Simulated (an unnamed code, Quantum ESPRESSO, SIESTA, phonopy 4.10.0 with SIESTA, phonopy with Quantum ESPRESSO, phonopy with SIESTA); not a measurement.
# LiSc (Pm-3m): phonons from several programs, part 2 of 3

Aim: the phonons of LiSc (Pm-3m) from the forces of several programs and bases.

Quantum ESPRESSO 7.5; DFT PBE, plane waves, GBRV ultrasoft pseudopotentials (first level; the others are named where they enter).

So far, highest frequency (cm⁻¹): step 5 (force constants by phonopy, Quantum ESPRESSO PBE (own cell)) 358.

The structure was built from a prototype and need not be the compound's stable phase.

## (7) Displaced cells, SIESTA PBE DZ (own cell)

Level of this step: DFT PBE, numerical atomic orbitals (DZ), PseudoDojo norm-conserving pseudopotentials converted to PSML (SIESTA).

forces.py reads:

```python
import os
import numpy as np
from ase.io import read, write
from ase.units import Rydberg
from ase.calculators.siesta import Siesta
from ase.calculators.siesta.parameters import Species
from glob import glob

def calculator(label):
    return Siesta(label='siesta', directory=label, command='mpirun -n 4 siesta < PREFIX.fdf > PREFIX.out', xc='PBE', basis_set='DZ',
                  energy_shift=0.005 * Rydberg, mesh_cutoff=800 * Rydberg, spin='non-polarized', pseudo_path=os.path.abspath('pseudo'), symlink_pseudos=True,
                  species=[Species(symbol=e, basis_set='DZ', pseudopotential=e + '.psml') for e in ['Li', 'Sc']],
                  fdf_arguments={'kgrid.MonkhorstPack': ['5 0 0 0.0', '0 5 0 0.0', '0 0 5 0.0'], 'SCF.DM.Tolerance': 1e-6, 'MaxSCFIterations': 200, 'SCF.MustConverge': True,
                                 'ElectronicTemperature': '0.1 eV', 'SCF.Mixer.Weight': 0.2, 'SCF.Mixer.History': 8, 'Diag.ParallelOverK': True, 'PAO.Polarization.NonPerturbative': True,
                                 'Grid.CellSampling': ['0.5 0.5 0.0', '0.5 0.0 0.5', '0.0 0.5 0.5']})

forces = []
for name in sorted(glob('POSCAR-*')):
    atoms = read(name, format='vasp')
    atoms.calc = calculator(name.replace('POSCAR', 'disp'))
    forces.append(atoms.get_forces())
    print(name, 'energy', round(atoms.get_potential_energy(), 6), 'eV  largest force', round(float(abs(forces[-1]).max()), 5), 'eV/A', flush=True)
np.save('forces.npy', np.array(forces))
```

POSCAR reads:

```
Li Sc
 1.0000000000000000
     3.4706380999999999    0.0000000000000000    0.0000000000000000
     0.0000000000000000    3.4706380999999999    0.0000000000000000
     0.0000000000000000    0.0000000000000000    3.4706380999999999
 Li  Sc 
   1   1
Direct
  0.0000000000000000  0.0000000000000000  0.0000000000000000
  0.4999999999999999  0.4999999999999999  0.4999999999999999
```

displace.py reads:

```python
import phonopy
from phonopy.interface.calculator import read_crystal_structure, write_supercells_with_displacements

cell, info = read_crystal_structure('POSCAR', interface_mode='vasp')
ph = phonopy.Phonopy(cell, supercell_matrix=[2, 2, 2], primitive_matrix='P')
ph.generate_displacements(distance=0.02)
write_supercells_with_displacements('vasp', ph.supercell, ph.supercells_with_displacements)
ph.save('phonopy_disp.yaml')
print(len(ph.supercells_with_displacements), 'displaced supercells of', len(ph.supercell), 'atoms')
```

The run is started by

```console
python displace.py
python forces.py
```

Output:

```text
POSCAR-001 energy -12089.332801 eV  largest force 0.0607 eV/A
POSCAR-002 energy -12089.332709 eV  largest force 0.07064 eV/A
```

Numbers from this step:

| Quantity | Value |
| --- | --- |
| net force left over, by displaced cell | 1.00e-5, 1.30e-4 eV/Å |

The largest force components lie between 0.061 and 0.071 eV/Å.

## (8) Force constants by phonopy, SIESTA PBE DZ (own cell)

phonons.py reads:

```python
import numpy as np
import phonopy

ph = phonopy.load('phonopy_disp.yaml', produce_fc=False, is_nac=False)
f = np.load('forces.npy')
ph.forces = f - f.mean(axis=1, keepdims=True)
ph.produce_force_constants()
ph.symmetrize_force_constants()
ph.run_mesh([2, 2, 2], is_gamma_center=True)
for q, w, x in zip(ph.mesh.qpoints, ph.mesh.weights, ph.mesh.frequencies):
    print('q', np.round(q, 4), 'weight', w, 'THz', np.round(x, 3))
ph.run_mesh([15, 15, 15], is_gamma_center=True)
ph.run_thermal_properties(temperatures=[100, 300], cutoff_frequency=0.05)
for t, F, S, C in zip(*ph.thermal_properties.thermal_properties):
    print(f'T {t:.0f} K  F {F:.3f} kJ/mol  S {S:.3f} J/K/mol  Cv {C:.3f} J/K/mol')
```

The run is started by

```console
python phonons.py
```

Output:

```text
q [0. 0. 0.] weight 1 THz [-0.    -0.    -0.    11.764 11.764 11.764]
q [-0.5  0.   0. ] weight 3 THz [ 3.6    4.205  4.205  9.434 10.206 10.206]
q [-0.5 -0.5  0. ] weight 3 THz [ 3.01   3.01   4.025 10.712 11.186 11.186]
q [-0.5 -0.5 -0.5] weight 1 THz [5.509 5.509 5.509 9.736 9.736 9.736]
T 100 K  F 7.856 kJ/mol  S 16.677 J/K/mol  Cv 23.503 J/K/mol
T 300 K  F 0.369 kJ/mol  S 55.022 J/K/mol  Cv 43.905 J/K/mol
```

Numbers from this step:

| Property | Result |
| --- | --- |
| share of modes beyond 3i cm⁻¹ on the dense interpolated mesh | 8.00e-4 |
| lowest frequency on the path | -13.31 cm⁻¹ |
| highest optical zone-centre mode (no LO-TO term) | 392.4 cm⁻¹ |
| lowest optical zone-centre mode | 392.4 cm⁻¹ |
| lowest mode on the q mesh (acoustic ones at the zone centre apart) | 100.4 cm⁻¹ |

No LO-TO term; unit eigenvectors of the mass-weighted matrix. Modes at Γ, with each element's share of the kinetic energy:

```
mode  frequency (cm⁻¹)  symmetry  Li %  Sc %
   1               0.0       T1u    13    87
   2               0.0       T1u    13    87
   3               0.0       T1u    13    87
   4             392.4       T1u    87    13
   5             392.4       T1u    87    13
   6             392.4       T1u    87    13
```

Frequencies (cm⁻¹) at each irreducible wavevector; negative means imaginary. Frequencies by wavevector:

```
 q (fractions)  star  mode 1  mode 2  mode 3  mode 4  mode 5  mode 6
         0 0 0     1       0       0       0   392.4   392.4   392.4
      -0.5 0 0     3   120.1   140.3   140.3   314.7   340.4   340.4
   -0.5 -0.5 0     3   100.4   100.4   134.3   357.3   373.1   373.1
-0.5 -0.5 -0.5     1   183.8   183.8   183.8   324.8   324.8   324.8
```

Phonopy, no LO-TO term. Phonon branches along the path, in cm⁻¹:

```
    point  branch 1  branch 2  branch 3  branch 4  branch 5  branch 6
        Γ         0         0         0       392       392       392
  halfway        72        91        91       359       369       369
        X       120       140       140       315       340       340
  halfway       109       117       137       347       349       358
        M       100       100       134       357       373       373
  halfway        43       115       137       346       360       369
        Γ         0         0         0       392       392       392
  halfway       109       109       144       346       358       358
        R       184       184       184       325       325       325
  halfway       127       128       153       345       349       355
        X       120       140       140       315       340       340
jump to R       184       184       184       325       325       325
  halfway       143       143       161       341       352       352
        M       100       100       134       357       373       373
```

The phonon branches as a text plot (rows in cm⁻¹):

```
    384 |***                  ********
    367 |   **      ************     ***                      ***
    350 |   ***  *************        ******      ******    *****
    333 |     ******                       **** ***   * ******
    316 |      ***                             *       ***
    299 |
    283 |
    266 |
    249 |
    232 |
    215 |
    198 |
    181 |                                   ******        **
    164 |                                  ***  ****       ***
    147 |       ***         *          *****      * ******  ***
    130 |     ** *************        *  *         ******     ***
    113 |      *******   *    *      *  *            *****     *
     97 |   ***      *****   *         *                        *
     80 |   **            **  **    *
     63 |  *                *  **     *
     46 |  *                    *  * *
     29 | *                  *   *  *
     12 |*                    *    *
     -5 |                      ****
         Γ      X      M          Γ            R        X|R     M
```

Phonopy on the run's constants, 17x17x17 mesh, Gaussian sigma 3.1 cm-1. The phonon density of states by wavenumber; read off at these points; values in 1/cm⁻¹/cell:

```
wavenumber (cm⁻¹)       Li       Sc
            -20.0   6.7e-6   4.7e-5
            -10.0   6.0e-5   4.0e-4
              0.0   1.0e-5   6.4e-5
             10.0   7.2e-5   4.6e-4
             20.0   3.4e-4  0.00222
             30.0   3.4e-4  0.00228
             40.0   5.5e-4  0.00381
             50.0   5.9e-4  0.00424
             60.0   7.8e-4  0.00577
             70.0  0.00106  0.00842
             80.0  0.00108  0.00929
             90.0  0.00156   0.0148
            100.0  0.00186   0.0200
            110.0  0.00206   0.0272
            120.0  0.00184   0.0295
            130.0  0.00181   0.0494
            136.1  0.00163   0.0795
            140.0  0.00122   0.0675
            150.0   5.0e-4   0.0182
            160.0   2.2e-4  0.00990
            170.0   9.0e-5  0.00595
            180.0   2.1e-5  0.00247
            190.0        0   4.7e-5
            200.0        0        0
            210.0        0        0
            220.0        0        0
            230.0        0        0
            240.0        0        0
            250.0        0        0
            260.0        0        0
            270.0        0        0
            280.0        0        0
            290.0        0        0
            300.0        0        0
            310.0   7.6e-5        0
            320.0  0.00235   4.4e-5
            330.0   0.0113   2.5e-4
            340.0   0.0424   9.4e-4
            350.0    0.109  0.00368
            360.0   0.0700  0.00568
            370.0   0.0327  0.00376
            380.0  0.00906  0.00124
            390.0  0.00274   4.1e-4
            400.0   2.2e-5   1.5e-6
            410.0        0        0
```

The thermal lines of the log leave the imaginary modes out and are not taken as results.

The top of the spectrum, reached at another wavevector, goes from 358 cm⁻¹ in the first level to 392 cm⁻¹, in a cell 1.5 % smaller, which alone would push it that way. Between the solved points the interpolation dips to 13i cm⁻¹, which a larger supercell would have to confirm.

## (9) The two compared: Quantum ESPRESSO PBE GBRV ultrasoft 45 (own cell) and SIESTA PBE DZ (own cell)

Modes are matched by rank at each shared wavevector, so modes of unlike symmetry can be paired where their order differs.

The SIESTA run has an energy shift of 0.005 Ry.

Numbers from this step:

| Item | Value |
| --- | --- |
| root-mean-square difference | 29.38 cm⁻¹ |
| largest difference | 71.69 cm⁻¹ |
| root-mean-square difference on the path | 25.7 cm⁻¹ |
| largest difference on the path | 71.6 cm⁻¹ |

The 12 of 21 modes that differ most. Frequencies side by side:

```
q (reciprocal lattice)  mode  Quantum ESPRESSO PBE GBRV ultrasoft 45 (own cell) (cm⁻¹)  SIESTA PBE DZ (own cell) (cm⁻¹)
                 0 0 0     4                                                     355.4                            392.4
                 0 0 0     5                                                     355.4                            392.4
                 0 0 0     6                                                     355.4                            392.4
              -0.5 0 0     2                                                     123.5                            140.3
              -0.5 0 0     3                                                     123.5                            140.3
           -0.5 -0.5 0     3                                                     93.21                            134.3
           -0.5 -0.5 0     4                                                     301.4                            357.3
           -0.5 -0.5 0     5                                                     301.4                            373.1
           -0.5 -0.5 0     6                                                     358.2                            373.1
        -0.5 -0.5 -0.5     4                                                     292.9                            324.8
        -0.5 -0.5 -0.5     5                                                     292.9                            324.8
        -0.5 -0.5 -0.5     6                                                     292.9                            324.8
```

Lines: Quantum ESPRESSO PBE GBRV ultrasoft 45 (own cell). The phonon branches at the labelled points (cm⁻¹):

```
  point  branch 1  branch 2  branch 3  branch 4  branch 5  branch 6
      Γ         0         0         0       355       355       355
halfway        72        85        85       334       348       348
      X       112       124       124       307       339       339
halfway       106       109       110       304       320       349
      M        93        93        93       302       302       358
halfway        60        98       120       318       335       348
      Γ         0         0         0       355       355       355
halfway       103       103       130       319       328       328
      R       182       182       182       293       293       293
halfway       119       128       136       301       321       326
      X       112       124       124       307       339       339
      R       182       182       182       293       293       293
halfway       142       142       144       298       298       327
      M        93        93        93       302       302       358
```

The same for SIESTA PBE DZ (own cell):

```
point  branch 1  branch 2  branch 3  branch 4  branch 5  branch 6
    Γ         0         0         0       392       392       392
    X       120       140       140       315       340       340
    M       100       100       134       357       373       373
    Γ         0         0         0       392       392       392
    R       184       184       184       325       325       325
    X       120       140       140       315       340       340
    R       184       184       184       325       325       325
    M       100       100       134       357       373       373
```

The first set of phonon branches as a text plot (rows in cm⁻¹):

```
    384 |
    367 |
    350 |*****     ********************                       ***
    333 |   *******         ***      ****           ******   *
    316 |     *    ***    ***          ****       ***       *
    299 |      *************               **********************
    283 |
    266 |
    249 |
    232 |
    215 |
    198 |
    181 |                                    ****         *
    164 |                                  **   ***        *
    147 |                                 **      **        **
    130 |      **          **          ***         *******
    113 |     *******    **  *        *  *          ******    *
     97 |    **     ***********      *  *                      **
     80 |   **            **  **       *
     63 |  *                *  *    * *
     46 |  *                 ** *    *
     29 | *                    * * **
     12 |*                      ** *
     -5 |                         *
         Γ      X      M          Γ            R         R      M
```

Differences on the mesh leave out the acoustic modes at Γ and count each listed wavevector once.

The largest difference on the solved modes is 71.7 cm⁻¹, 20 % of the first level's highest frequency, between 301 and 373 cm⁻¹ as paired by rank. With one functional a miss of this size is no scatter between programs: it points to the atomic-orbital basis or the pseudopotentials of the second run.

## (10) Displaced cells, SIESTA PBE TZP

Strictly confined atomic orbitals (TZP) keep the basis small; forces then carry an error of the basis and a ripple from the real-space grid.

This step: DFT PBE, numerical atomic orbitals (TZP), PseudoDojo norm-conserving pseudopotentials converted to PSML (SIESTA 5.4.2).

forces.py, as its differences from that of step 7:

```diff
@@ -9,5 +9,5 @@
 def calculator(label):
-    return Siesta(label='siesta', directory=label, command='mpirun -n 4 siesta < PREFIX.fdf > PREFIX.out', xc='PBE', basis_set='DZ',
-                  energy_shift=0.005 * Rydberg, mesh_cutoff=800 * Rydberg, spin='non-polarized', pseudo_path=os.path.abspath('pseudo'), symlink_pseudos=True,
-                  species=[Species(symbol=e, basis_set='DZ', pseudopotential=e + '.psml') for e in ['Li', 'Sc']],
+    return Siesta(label='siesta', directory=label, command='mpirun -n 4 siesta < PREFIX.fdf > PREFIX.out', xc='PBE', basis_set='TZP',
+                  energy_shift=0.01 * Rydberg, mesh_cutoff=800 * Rydberg, spin='non-polarized', pseudo_path=os.path.abspath('pseudo'), symlink_pseudos=True,
+                  species=[Species(symbol=e, basis_set='TZP', pseudopotential=e + '.psml') for e in ['Li', 'Sc']],
                   fdf_arguments={'kgrid.MonkhorstPack': ['5 0 0 0.0', '0 5 0 0.0', '0 0 5 0.0'], 'SCF.DM.Tolerance': 1e-6, 'MaxSCFIterations': 200, 'SCF.MustConverge': True,
```

POSCAR reads:

```
Li Sc
 1.0000000000000000
     3.4884989000000002    0.0000000000000000    0.0000000000000000
     0.0000000000000000    3.4884989000000002    0.0000000000000000
     0.0000000000000000    0.0000000000000000    3.4884989000000002
 Li  Sc 
   1   1
Direct
  0.0000000000000000  0.0000000000000000  0.0000000000000000
  0.5000000000000000  0.5000000000000000  0.5000000000000000
```

displace.py is that of step 7.

The run is started by

```console
python displace.py
python forces.py
```

Output:

```text
POSCAR-001 energy -12092.933576 eV  largest force 0.05095 eV/A
POSCAR-002 energy -12092.93359 eV  largest force 0.05236 eV/A
```

Worked out from the results:

| Quantity | Value |
| --- | --- |
| net force left over, by displaced cell | 3.00e-5, 0.00119 eV/Å |

The largest force component is 0.052 eV/Å.

## (11) Force constants by phonopy, SIESTA PBE TZP

phonons.py is that of step 8.

The run is started by

```console
python phonons.py
```

Output:

```text
q [0. 0. 0.] weight 1 THz [-0.    -0.     0.    10.557 10.557 10.557]
q [-0.5  0.   0. ] weight 3 THz [ 3.119  3.657  3.657  9.197 10.068 10.068]
q [-0.5 -0.5  0. ] weight 3 THz [ 2.483  2.612  2.612  8.966  8.966 10.653]
q [-0.5 -0.5 -0.5] weight 1 THz [5.287 5.287 5.287 8.634 8.634 8.634]
T 100 K  F 6.942 kJ/mol  S 19.267 J/K/mol  Cv 25.902 J/K/mol
T 300 K  F -1.335 kJ/mol  S 59.667 J/K/mol  Cv 44.905 J/K/mol
```

Worked out from the results:

| Quantity | Value |
| --- | --- |
| share of modes beyond 3i cm⁻¹ on the dense interpolated mesh | 0 |
| mean frequency | 213.6 cm⁻¹ |
| Debye temperature (second moment) | 447 K |
| logarithmic mean frequency | 180.6 cm⁻¹ |
| lowest frequency on the path | 0 cm⁻¹ |
| highest optical zone-centre mode (no LO-TO term) | 352.2 cm⁻¹ |
| lowest optical zone-centre mode | 352.2 cm⁻¹ |
| lowest mode on the q mesh (acoustic ones at the zone centre apart) | 82.82 cm⁻¹ |
| zero-point energy per atom | 39.72 meV |
| heat capacity at 300 K | 22.46 J/(mol atoms K) |
| vibrational entropy at 300 K | 29.85 J/(mol atoms K) |

No LO-TO term; unit eigenvectors of the mass-weighted matrix. The modes at Γ (shares of kinetic energy by element, %):

```
mode  frequency (cm⁻¹)  symmetry  Li %  Sc %
   1               0.0       T1u    13    87
   2               0.0       T1u    13    87
   3               0.0       T1u    13    87
   4             352.2       T1u    87    13
   5             352.2       T1u    87    13
   6             352.2       T1u    87    13
```

Frequencies (cm⁻¹) at each irreducible wavevector; negative means imaginary. Frequencies by wavevector:

```
 q (fractions)  star  mode 1  mode 2  mode 3  mode 4  mode 5  mode 6
         0 0 0     1       0       0       0   352.2   352.2   352.2
      -0.5 0 0     3     104     122     122   306.8   335.8   335.8
   -0.5 -0.5 0     3   82.82   87.13   87.13   299.1   299.1   355.4
-0.5 -0.5 -0.5     1   176.4   176.4   176.4     288     288     288
```

The highest mode goes from 358.2 cm⁻¹ in the first level to 355.4 cm⁻¹ in the same cell.

(Part 2 of 3 ends here.)

[Host names and launcher messages were left out of these logs when they were recorded.]

[Logs are printed without paths, hosts, clocks, repeated set-up lines and the standing remarks that a program may print on its own settings, such as how far it seeks lower states.]

[Hosts, paths, dates, database ids (printed as entryN), source tags and the programs' standing remarks are cut or masked in the printed files.]
